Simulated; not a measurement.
# Simulated STM of Pb(110) with every third atom of each close-packed row removed, part 2 of 3

Wanted: filled- and empty-state images of Pb(110) with every third atom of each close-packed row removed.

Plane-wave DFT, PBE-D3(BJ), built-in PAW (the session's first sound run).

So far, work function, upper face (eV): step 2 (relaxing the slab) 3.67.

## (3) Images and spectra

This step: plane-wave DFT, PBE-D3(BJ), built-in PAW; Tersoff-Hamann images.

In the Tersoff-Hamann model the current follows the density of the states between the Fermi level and the bias, at the tip's place. That density is a faint tail, so the mesh is dense, empty bands are added and converged tightly, and narrow windows give the spectrum.

File input.yaml:

```yaml
crystal:
  lattice:
    - [4.95, 0.0, 0.0]
    - [0.0, 10.5005357006, 0.0]
    - [0.0, 0.0, 24.0003571337]
  atoms:
    - { symbol: Pb, position: [0.0, 1.7e-09, 0.3541613965] }
    - { symbol: Pb, position: [0.0, 0.3333333317, 0.3541613965] }
    - { symbol: Pb, position: [0.0, 0.6666666667, 0.3541613965] }
    - { symbol: Pb, position: [0.5, 0.1666666667, 0.4270806983] }
    - { symbol: Pb, position: [0.5, 0.5000000017, 0.4270806983] }
    - { symbol: Pb, position: [0.5, 0.8333333317, 0.4270806983] }
    - { symbol: Pb, position: [0.0, 2.81106e-05, 0.4998146754] }
    - { symbol: Pb, position: [0.0, 0.3333052228, 0.4998146754] }
    - { symbol: Pb, position: [0.0, 0.6666666667, 0.499312233] }
    - { symbol: Pb, position: [0.5, 0.1666666667, 0.5737745916] }
    - { symbol: Pb, position: [0.5, 0.4972435947, 0.5713649409] }
    - { symbol: Pb, position: [0.5, 0.8360897386, 0.5713649409] }
    - { symbol: Pb, position: [0.0, 0.003203588, 0.6410150068] }
    - { symbol: Pb, position: [0.0, 0.3301297453, 0.6410150068] }
kpoints:
  mp_grid: { grid: [12, 6, 1] }
hamiltonian:
  xc: pbe
  dispersion: d3bj
scf:
  occupations: { method: fermi_dirac, width: 0.05 }
  convergence: { dr2_threshold: 1.0e-09 }
  n_extra_bands: 28
efield:
  axis: 3
  dipole_correction: true
  ramp_position: 0.97
  ramp_width: 0.06
output:
  band_densities:
    - { e_range: [-0.05, 0] }
    - { e_range: [-0.4, 0] }
    - { e_range: [-1.2, 0] }
    - { e_range: [0, 0.05] }
    - { e_range: [0, 0.4] }
    - { e_range: [0, 1.2] }
    - { e_range: [-2.0, -1.8] }
    - { e_range: [-1.8, -1.6] }
    - { e_range: [-1.6, -1.4] }
    - { e_range: [-1.4, -1.2] }
    - { e_range: [-1.2, -1.0] }
    - { e_range: [-1.0, -0.8] }
    - { e_range: [-0.8, -0.6] }
    - { e_range: [-0.6, -0.4] }
    - { e_range: [-0.4, -0.2] }
    - { e_range: [-0.2, 0.0] }
    - { e_range: [0.0, 0.2] }
    - { e_range: [0.2, 0.4] }
    - { e_range: [0.4, 0.6] }
    - { e_range: [0.6, 0.8] }
    - { e_range: [0.8, 1.0] }
    - { e_range: [1.0, 1.2] }
    - { e_range: [1.2, 1.4] }
    - { e_range: [1.4, 1.6] }
    - { e_range: [1.6, 1.8] }
    - { e_range: [1.8, 2.0] }
  band_residual_tolerance: 0.0001
  dos: { projected: true, e_range: [-5, 4] }
  write_potential: true
  write_density: true
  volumetric_format: npy
```

The run is started by

```bash
$ dft run input.yaml --threads 4 --pin off --max-ram 12288MiB --backend cpu --events-out ev --progress --plain --runs-dir out
```

Numbers of over 12 decimals in the logs are rounded to 6 here.

Output:

```text
[...]
Crystal: 14 atoms, lattice volume = 1247.482 Å³
Basis set: ecut = 420 eV, 24423 PW (Γ)
Bands: 126, of which v1, the nominal top of the filled ones, is band 98 counted from 1 (97 counted from 0)
Symmetry: 4 space group operations
[...]
k-points: 28 of 72
[...]
SCF iter   1: F=—  HF=-166691.362706 eV  |F-HF|=—  |Δ(HF+E_count)|=         —  Δρ=9.95e-4  dr2=4.92e-2  ethr=1.77e-3  p=-0.012 e·Å  D=-1.78e-3 V/Å  ΔV_dip=0.04 eV  dr2_dipole=2.52e-3  V_vac-E_F(+/−)=3.62/3.58 eV  ⟨swp⟩=6.4  Hψ=13997  notcnv=0  defer=280
[...]
SCF iter   9: F=-166691.366507 eV  HF=-166691.366507 eV  |F-HF|=5.82e-10  |Δ(HF+E_count)|=   3.09e-9  Δρ=1.92e-7  dr2=7.80e-10  ethr=1.00e-12  p=-0.012 e·Å  D=-1.73e-3 V/Å  ΔV_dip=0.04 eV  dr2_dipole=2.12e-11  V_vac-E_F(+/−)=3.65/3.61 eV  ⟨swp⟩=16.2  Hψ=22929  notcnv=0
SCF 1 converged in 9 iterations: F = -166691.366507 eV  dr2 = 7.80e-10
[...]
SCF converged after 9 iterations
Free energy (F): -166691.366507 eV
[...]
Internal energy: -166691.284554 eV  (E = F + TS)
E sigma→0 (E₀):  -166691.325531 eV
Entropy (-TS):   -0.081953 eV (-5.854 meV/atom)
Fermi energy:    1.324977 eV
Dipole field:    D = -0.001725 V/Å  (p = -0.011889 e·Å, saw-weighted, corrected)
Work function:   Φ+ = 3.6515 eV   Φ− = 3.6101 eV
[...]
--- Band table (eV; the first three rows and the last of 28) ---
  k-point 0: bands = [... 94 lower, 0.4694, 0.5221, 1.1473, 1.4700, 1.6531, 1.8969, 1.9711, 2.1256, ... 24 higher]
  k-point 1: bands = [... 94 lower, 0.5844, 0.8639, 1.1249, 1.2168, 1.5405, 1.9116, 1.9379, 2.1497, ... 24 higher]
  k-point 2: bands = [... 94 lower, 0.6168, 0.8593, 0.8705, 1.2967, 1.5328, 1.9157, 2.1358, 2.1885, ... 24 higher]
  k-point 27: bands = [... 94 lower, 0.8466, 0.8648, 0.9681, 0.9876, 1.1931, 1.7043, 1.7501, 2.5326, ... 24 higher]
--- Band densities, each state counted as filled ---
  window                                       electrons  max residual (eV)  cut levels
  e_range: [-0.05, 0]                           1.027778             4.4e-6           0
  e_range: [-0.4, 0]                            3.750000             4.4e-6           0
  e_range: [-1.2, 0]                           10.694444             4.4e-6           0
  e_range: [0, 0.05]                            0.277778             3.8e-6           0
  e_range: [0, 0.4]                             3.000000             3.1e-5           0
  e_range: [0, 1.2]                             9.833333             3.3e-5           0
  e_range: [-2, -1.8]                           1.888889             1.0e-6           0
  e_range: [-1.8, -1.6]                         1.583333             1.3e-6           0
  e_range: [-1.6, -1.4]                         1.777778             1.1e-6           0
  e_range: [-1.4, -1.2]                         1.972222             1.7e-6           0
  e_range: [-1.2, -1]                           2.027778             1.3e-6           0
  e_range: [-1, -0.8]                           1.722222             1.1e-6           0
  e_range: [-0.8, -0.6]                         1.500000             8.9e-7           0
  e_range: [-0.6, -0.4]                         1.694444             2.4e-6           0
  e_range: [-0.4, -0.2]                         1.444444             2.1e-6           0
  e_range: [-0.2, 0]                            2.305556             4.4e-6           0
  e_range: [0, 0.2]                             1.250000             1.7e-5           0
  e_range: [0.2, 0.4]                           1.750000             3.1e-5           0
  e_range: [0.4, 0.6]                           1.250000             2.7e-5           0
  e_range: [0.6, 0.8]                           1.888889             3.3e-5           0
  e_range: [0.8, 1]                             1.694444             3.3e-5           0
  e_range: [1, 1.2]                             2.000000             3.1e-5           0
  e_range: [1.2, 1.4]                           2.333333             3.4e-5           0
  e_range: [1.4, 1.6]                           2.500000             2.9e-5           0
  e_range: [1.6, 1.8]                           2.388889             3.3e-5           0
  e_range: [1.8, 2]                             2.222222             3.4e-5           0
```

Wall time 4 min (4 threads of Arm Neoverse V1, shared host); peak memory 5.9 GiB.

Reading the cycles: dr2 is the Hartree energy of the density residual (eV), the measure of convergence; HF is the Harris–Foulkes estimate of the energy, which meets the free energy F at convergence.

This step gave:

| Quantity | Value |
| --- | --- |
| energy at zero smearing | -166691.3255 eV |
| work function, upper face | 3.652 eV |
| work function, lower face | 3.610 eV |
| dipole along the normal | -0.01189 e·Å |
| decay constant at -0.05 V | 1.009 Å⁻¹ |
| decay constant at -0.4 V | 1.028 Å⁻¹ |
| decay constant at -1.2 V | 1.096 Å⁻¹ |
| decay constant at +0.05 V | 1.149 Å⁻¹ |
| decay constant at +0.4 V | 0.9728 Å⁻¹ |
| decay constant at +1.2 V | 0.9115 Å⁻¹ |
| step between the vacuum levels | 0.04140 eV |

Tip height over the top atom over a1 and a2. Constant current at the density 5.089e-06 e/Å^3, sample bias +0.05 V.

Values in Å, 12 rows by 16 columns, each cell a mean:
```
3.37 3.36 3.32 3.27 3.19 3.10 2.99 2.90 2.86 2.91 3.00 3.11 3.20 3.28 3.33 3.36
3.13 3.11 3.08 3.04 2.97 2.90 2.82 2.76 2.73 2.76 2.83 2.90 2.98 3.04 3.09 3.12
2.53 2.54 2.56 2.58 2.59 2.60 2.61 2.61 2.61 2.61 2.61 2.60 2.59 2.57 2.56 2.54
1.77 1.87 2.03 2.19 2.33 2.43 2.49 2.54 2.55 2.53 2.49 2.42 2.32 2.18 2.01 1.85
2.11 2.15 2.24 2.34 2.42 2.49 2.53 2.56 2.57 2.56 2.53 2.48 2.42 2.33 2.23 2.15
2.88 2.87 2.85 2.83 2.79 2.75 2.71 2.68 2.67 2.68 2.71 2.75 2.79 2.83 2.86 2.87
3.29 3.27 3.24 3.18 3.11 3.02 2.92 2.84 2.80 2.84 2.93 3.03 3.12 3.19 3.24 3.28
3.39 3.37 3.34 3.29 3.22 3.13 3.03 2.94 2.91 2.95 3.04 3.14 3.23 3.30 3.35 3.38
3.19 3.19 3.18 3.15 3.11 3.06 3.00 2.95 2.93 2.95 3.01 3.07 3.12 3.16 3.18 3.19
2.72 2.76 2.82 2.88 2.91 2.92 2.92 2.91 2.90 2.91 2.92 2.92 2.91 2.88 2.82 2.75
2.97 2.98 3.00 3.01 3.00 2.98 2.96 2.93 2.92 2.93 2.96 2.99 3.00 3.01 2.99 2.97
3.33 3.32 3.30 3.25 3.19 3.12 3.03 2.96 2.93 2.97 3.04 3.12 3.20 3.26 3.30 3.32
```
Columns: a1 from 0 to 0.944; rows upwards: a2 from 0 to 0.958.

Tip height over the top atom over a1 and a2. Constant current at the density 6.394e-04 e/Å^3, sample bias +1.2 V.

Ten even steps from '0' (1.50 Å) to '9' (3.50 Å):
```
999988776667788999
998887766566778889
888776655555667788
666665544444556666
554443333333334445
222222222222222222
000111111111111100
000000111111100000
000111111111111100
222222222222222222
554443333333334445
666665544444556666
888776655555667788
998887766566778889
999988776667788999
999998776667789999
999998776667789999
999988766666788999
999887765556778899
999887765556778899
999887765556778899
999988766666788999
999998776667789999
999998776667789999
```
Columns: a1 from 0 to 0.944; rows upwards: a2 from 0 to 0.958.

Tip height over the top atom over a1 and a2. Constant current at the density 1.813e-06 e/Å^3, sample bias -0.4 V.

Values in Å, 12 rows by 16 columns, each cell a mean:
```
5.19 5.19 5.17 5.14 5.10 5.07 5.03 5.00 4.99 5.01 5.03 5.07 5.11 5.14 5.17 5.19
5.03 5.02 5.00 4.97 4.94 4.90 4.86 4.83 4.82 4.84 4.86 4.90 4.94 4.97 5.00 5.02
4.73 4.72 4.71 4.68 4.65 4.61 4.58 4.56 4.55 4.56 4.58 4.61 4.65 4.68 4.71 4.73
4.45 4.44 4.43 4.40 4.38 4.35 4.33 4.31 4.31 4.32 4.33 4.36 4.38 4.41 4.43 4.44
4.56 4.56 4.54 4.52 4.49 4.46 4.43 4.41 4.40 4.41 4.43 4.46 4.49 4.52 4.54 4.56
4.89 4.89 4.87 4.84 4.80 4.77 4.73 4.70 4.69 4.71 4.73 4.77 4.81 4.84 4.87 4.89
5.13 5.12 5.10 5.07 5.04 5.00 4.96 4.93 4.92 4.94 4.96 5.00 5.04 5.07 5.10 5.12
5.23 5.22 5.21 5.18 5.14 5.11 5.07 5.05 5.04 5.05 5.08 5.11 5.15 5.18 5.21 5.23
5.24 5.24 5.22 5.19 5.16 5.12 5.09 5.07 5.06 5.07 5.09 5.13 5.16 5.20 5.22 5.24
5.22 5.22 5.20 5.17 5.14 5.11 5.07 5.05 5.04 5.05 5.08 5.11 5.14 5.18 5.20 5.22
5.23 5.23 5.21 5.18 5.15 5.11 5.08 5.06 5.05 5.06 5.08 5.12 5.15 5.19 5.21 5.23
5.25 5.24 5.22 5.19 5.16 5.12 5.09 5.07 5.06 5.07 5.09 5.13 5.16 5.20 5.22 5.24
```
Columns: a1 from 0 to 0.944; rows upwards: a2 from 0 to 0.958.

Tip height over the top atom over a1 and a2. Constant current at the density 2.664e-04 e/Å^3, sample bias -1.2 V.

Ten even steps from '_' (1.58 Å) to '@' (3.41 Å):
```
@@@@@@@@%%%%######**######%%%%@@@@@@
@@@@@@%%%%%%####******####%%%%%%@@@@
%%%%%%%%####****++++++****####%%%%%%
######******++++======++++******####
++++++++++====----------====++++++++
----------::::::::::::::::::--------
....................................
____________________________________
....................................
----------::::::::::::::::::--------
++++++++++====----------====++++++++
######******++++======++++******####
%%%%%%%%####****++++++****####%%%%%%
@@@@@@%%%%%%####******####%%%%%%@@@@
@@@@@@@@%%%%######**######%%%%@@@@@@
@@@@@@@@@@%%%%##########%%%%@@@@@@@@
@@@@@@@@@@%%%%####**####%%%%@@@@@@@@
@@@@@@@@%%%%####******####%%%%@@@@@@
@@@@@@@@%%%%####******####%%%%@@@@@@
@@@@@@@@%%%%####******####%%%%@@@@@@
@@@@@@@@%%%%####******####%%%%@@@@@@
@@@@@@@@%%%%####******####%%%%@@@@@@
@@@@@@@@@@%%%%####**####%%%%@@@@@@@@
@@@@@@@@@@%%%%##########%%%%@@@@@@@@
```
Columns: a1 from 0 to 0.944; rows upwards: a2 from 0 to 0.958.

Density over a1 and a2. Constant height 5 Å over the top atom, sample bias -1.2 V.

Values in units of 1e-6 e/Å³, 12 rows by 16 columns, each cell a mean:
```
5.2 5.1 4.8 4.5 4.1 3.7 3.3 3.1 3.1 3.1 3.4 3.7 4.1 4.5 4.9 5.1
3.4 3.3 3.2 3.0 2.7 2.5 2.3 2.2 2.1 2.2 2.3 2.5 2.8 3.0 3.2 3.3
1.8 1.8 1.7 1.6 1.5 1.4 1.3 1.3 1.3 1.3 1.3 1.4 1.5 1.6 1.7 1.8
1.0 1.0 1.0 1.0 0.9 0.9 0.9 0.8 0.8 0.8 0.9 0.9 0.9 1.0 1.0 1.0
1.3 1.3 1.2 1.2 1.1 1.1 1.0 1.0 1.0 1.0 1.0 1.1 1.1 1.2 1.2 1.3
2.5 2.5 2.4 2.2 2.1 1.9 1.8 1.7 1.7 1.7 1.8 1.9 2.1 2.2 2.4 2.5
4.3 4.2 4.0 3.8 3.4 3.1 2.9 2.7 2.6 2.7 2.9 3.2 3.5 3.8 4.1 4.3
5.8 5.7 5.4 5.0 4.5 4.1 3.7 3.4 3.4 3.5 3.7 4.1 4.6 5.1 5.5 5.7
6.3 6.2 5.9 5.4 4.9 4.4 3.9 3.7 3.6 3.7 4.0 4.4 4.9 5.5 5.9 6.2
6.2 6.1 5.8 5.3 4.8 4.3 3.9 3.6 3.5 3.6 3.9 4.4 4.9 5.4 5.8 6.1
6.3 6.2 5.8 5.4 4.9 4.3 3.9 3.6 3.5 3.7 4.0 4.4 4.9 5.4 5.9 6.2
6.2 6.1 5.8 5.3 4.8 4.3 3.9 3.6 3.5 3.6 3.9 4.3 4.8 5.4 5.8 6.1
```
Columns: a1 from 0 to 0.944; rows upwards: a2 from 0 to 0.958.

Table of local density of states 4 A over the top atom by energy, zero at the Fermi level; values in e/(Å³ eV):

| energy (eV) | mean over the cell | over Pb (atom 13) |
| --- | --- | --- |
| -1.90 | 6.9e-6 | 1.7e-5 |
| -1.70 | 6.9e-6 | 1.5e-5 |
| -1.50 | 6.7e-6 | 1.5e-5 |
| -1.30 | 1.1e-5 | 2.2e-5 |
| -1.10 | 1.3e-5 | 2.5e-5 |
| -0.90 | 2.5e-5 | 5.4e-5 |
| -0.70 | 2.4e-5 | 6.1e-5 |
| -0.50 | 1.7e-5 | 4.0e-5 |
| -0.30 | 2.1e-5 | 4.2e-5 |
| -0.10 | 5.2e-5 | 1.0e-4 |
| -0.03 | 1.1e-4 | 2.2e-4 |
| 0.03 | 1.0e-5 | 2.2e-5 |
| 0.10 | 4.5e-5 | 1.1e-4 |
| 0.30 | 8.3e-5 | 1.7e-4 |
| 0.50 | 6.0e-5 | 1.2e-4 |
| 0.70 | 8.2e-5 | 1.9e-4 |
| 0.90 | 1.2e-4 | 2.5e-4 |
| 1.10 | 1.4e-4 | 3.1e-4 |
| 1.30 | 2.1e-4 | 4.1e-4 |
| 1.50 | 1.8e-4 | 3.4e-4 |
| 1.70 | 1.9e-4 | 3.5e-4 |
| 1.90 | 4.9e-4 | 8.7e-4 |

States from -0.05 to 0 eV. Planar mean of the window's density against height over the top atom:

| height over the top atom (Å) | planar mean of the window's density (e/Å³) |
| --- | --- |
| 1.50 | 6.0e-4 |
| 1.75 | 4.0e-4 |
| 2.00 | 2.6e-4 |
| 2.25 | 1.6e-4 |
| 2.50 | 1.0e-4 |
| 2.75 | 6.4e-5 |
| 3.00 | 3.9e-5 |
| 3.25 | 2.4e-5 |
| 3.50 | 1.5e-5 |
| 3.75 | 9.0e-6 |
| 4.00 | 5.4e-6 |
| 4.25 | 3.3e-6 |
| 4.50 | 2.0e-6 |
| 4.75 | 1.2e-6 |
| 5.00 | 7.0e-7 |
| 5.25 | 4.2e-7 |
| 5.50 | 2.5e-7 |
| 5.75 | 1.5e-7 |
| 6.00 | 8.8e-8 |
| 6.25 | 5.2e-8 |
| 6.50 | 3.1e-8 |
| 6.75 | 1.9e-8 |
| 7.00 | 1.2e-8 |

Projected DOS per atom over height of the atomic layer and energy from the Fermi level. Layers: Pb3 Pb3 Pb3 Pb3 Pb2 from below.

Values in states/eV, 22 rows by 5 columns, each cell a mean:
```
0.52 0.77 0.71 0.71 0.43
0.67 0.79 0.83 0.64 0.72
0.70 0.85 0.64 0.76 0.85
0.82 0.84 0.69 0.68 0.95
0.88 0.70 0.65 0.71 0.82
0.93 0.84 0.61 0.89 0.97
1.00 0.59 0.69 0.77 1.11
0.78 0.36 0.52 0.48 0.85
0.90 0.33 0.45 0.45 0.67
0.91 0.46 0.46 0.59 0.82
0.76 0.43 0.46 0.48 0.76
0.65 0.47 0.41 0.46 0.80
0.66 0.67 0.49 0.73 0.86
0.60 0.64 0.60 0.67 0.61
0.77 0.85 0.81 0.80 0.59
0.61 0.83 0.87 0.80 0.53
0.33 0.48 0.60 0.43 0.35
0.12 0.24 0.29 0.20 0.11
0.03 0.08 0.11 0.07 0.02
0.00 0.00 0.00 0.00 0.00
0.00 0.00 0.00 0.00 0.00
0.00 0.00 0.00 0.00 0.00
```
Columns: height of the atomic layer (Å) from 8.5 to 15.4; rows upwards: energy from the Fermi level (eV) from -4.97 to 3.92.

Band density in the cb plane at fractional x = 0.000, with atoms of Pb within 0.2 Å of it.

Ten steps, logarithmic in the rise over the least value, from '0' (0.00 × 1e-3 Å⁻³) to '9' (9.34 × 1e-3 Å⁻³), each cell a mean:
```
00123467878986887776776566776578687653210000
00112457887667776677665555666556787643210000
00012356788777665567766544455567776532100000
00012346778877655556776654444555654322100000
00012345788887665566777654444444443211000000
00012346788888776667777765433333322110000000
00012356776877877776676665433222111000000000
00012356767996787776787565432211110000000000
00012356767986787776786665432221110000000000
00012346787778877677666665433322211100000000
00012346788888766667777665433333332210000000
00012345778887655566777654444455544321000000
00012346778876655566776554444566665432100000
00112456788777766667665544555567776542110000
00113467887766877776665556676456787643210000
00123467878997887776777667786789777653210000
00123467877897887666677777787787577643210000
00123456776778876556777776778765666542110000
00112456677777765446788765567776655432100000
00112345666666665345777653456666554322100000
00112345666667765346777654456776554332100000
00112456777778876456778766677766665432110000
00123457776778887666677777787675576543210000
00123467878997887766777777787898677653210000
```
Columns run along c (16.0 Å, from fractional 0.18 to 0.85 of the cell), rows up along b (10.5 Å). Atoms in or near the plane, at fractional coordinates: Pb at (0.35, 0.00), Pb at (0.35, 0.33), Pb at (0.35, 0.67), Pb at (0.50, 0.00), Pb at (0.50, 0.33), Pb at (0.50, 0.67), Pb at (0.64, 0.00), Pb at (0.64, 0.33).

Band density in the cb plane at fractional x = 0.000, with atoms of Pb within 0.2 Å of it.

Ten steps, logarithmic in the rise over the least value, from '0' (0.00 × 1e-2 Å⁻³) to '9' (2.73 × 1e-2 Å⁻³), each cell a mean:
```
00113467887997888777886777776689788653210000
00012456887778887777666666666678887643210000
00012346778877776667776655556788876542100000
00012345677777665556666655445667765432100000
00012345678877665556666665544555544321000000
00012356788888877777777776544443332210000000
00012457887877888888776787654332221100000000
00012467888997899998888787654322111000000000
00012467887997899998878787654322211000000000
00012356887777888888766776554333222110000000
00012346788887776666767766544444433211000000
00012345677777665555666655545566654321100000
00012345677777666566666654455677776432100000
00012356788778877777776655566788887643110000
00112457886777888777776666676677888653210000
00123467878997888777877777786799787653210000
00123467888987887777788888887898577643210000
00123457887777876667778887788776666542110000
00112456788777765557888876678887765432100000
00112356677777665456788755578888765432100000
00112456777777765456788765678888765432100000
00113456788778776557888876778877765432100000
00123467887777887667777887888786576543110000
00123467878997888777778888886899677643210000
```
Columns run along c (16.0 Å, from fractional 0.18 to 0.85 of the cell), rows up along b (10.5 Å). Atoms in or near the plane, at fractional coordinates: Pb at (0.35, 0.00), Pb at (0.35, 0.33), Pb at (0.35, 0.67), Pb at (0.50, 0.00), Pb at (0.50, 0.33), Pb at (0.50, 0.67), Pb at (0.64, 0.00), Pb at (0.64, 0.33).

Band density in the cb plane at fractional x = 0.000, with atoms of Pb within 0.2 Å of it.

Ten steps, logarithmic in the rise over the least value, from '0' (0.000 Å⁻³) to '9' (0.071 Å⁻³), each cell a mean:
```
00012457887986787787777777787799788653210000
00012356887777777777777777778888887643110000
00012346788887766667777666677888876532100000
00012345677877665556666655666777665421100000
00012345678887766666676666555555543211000000
00012356788888877777777776554443322110000000
00012457887877888887777887654332211000000000
00012467888997898987878887654322110000000000
00012467888996888887877887654322111000000000
00012457888777888887777876554433221100000000
00012346788888776667777766555544432210000000
00012345678877665556666665566666554321000000
00012345678877765566776666667788765432100000
00012356788877776677777666778888887542100000
00012457887776777787777777787787888643210000
00012467878996787787767777886899788653210000
00012457877986787788777787886799788653210000
00012456887777877678878877788777887643210000
00012356778888776667888766778888887543110000
00012345677777766556777666678888876542100000
00012345677777766556777766678898876542110000
00012356788778776667888777778888887643110000
00012457887777877778777887787688787653210000
00012467878996787788767787886899788653210000
```
Columns run along c (16.0 Å, from fractional 0.18 to 0.85 of the cell), rows up along b (10.5 Å). Atoms in or near the plane, at fractional coordinates: Pb at (0.35, 0.00), Pb at (0.35, 0.33), Pb at (0.35, 0.67), Pb at (0.50, 0.00), Pb at (0.50, 0.33), Pb at (0.50, 0.67), Pb at (0.64, 0.00), Pb at (0.64, 0.33).

By hand: a state at energy E under a flat barrier decays with κ = 0.512 √(barrier in eV) Å⁻¹. For the window at +0.05 V the mean barrier is 3.65 − (+0.03) = 3.63 eV, so κ = 0.98 Å⁻¹ for states at the zone centre; the fit gives 1.15 Å⁻¹. It is larger, as for states with momentum along the surface, which decay faster.

Over the biases and setpoints the corrugation runs from 0.97 to 2.0 Å.

(Part 2 of 3 ends here.)

[Logs are printed without paths, hosts, clocks, repeated set-up lines and the standing remarks that a program may print on its own settings, such as how far it seeks lower states.]

[Hosts, paths, dates, database ids (printed as entryN), source tags and the programs' standing remarks are cut or masked in the printed files.]
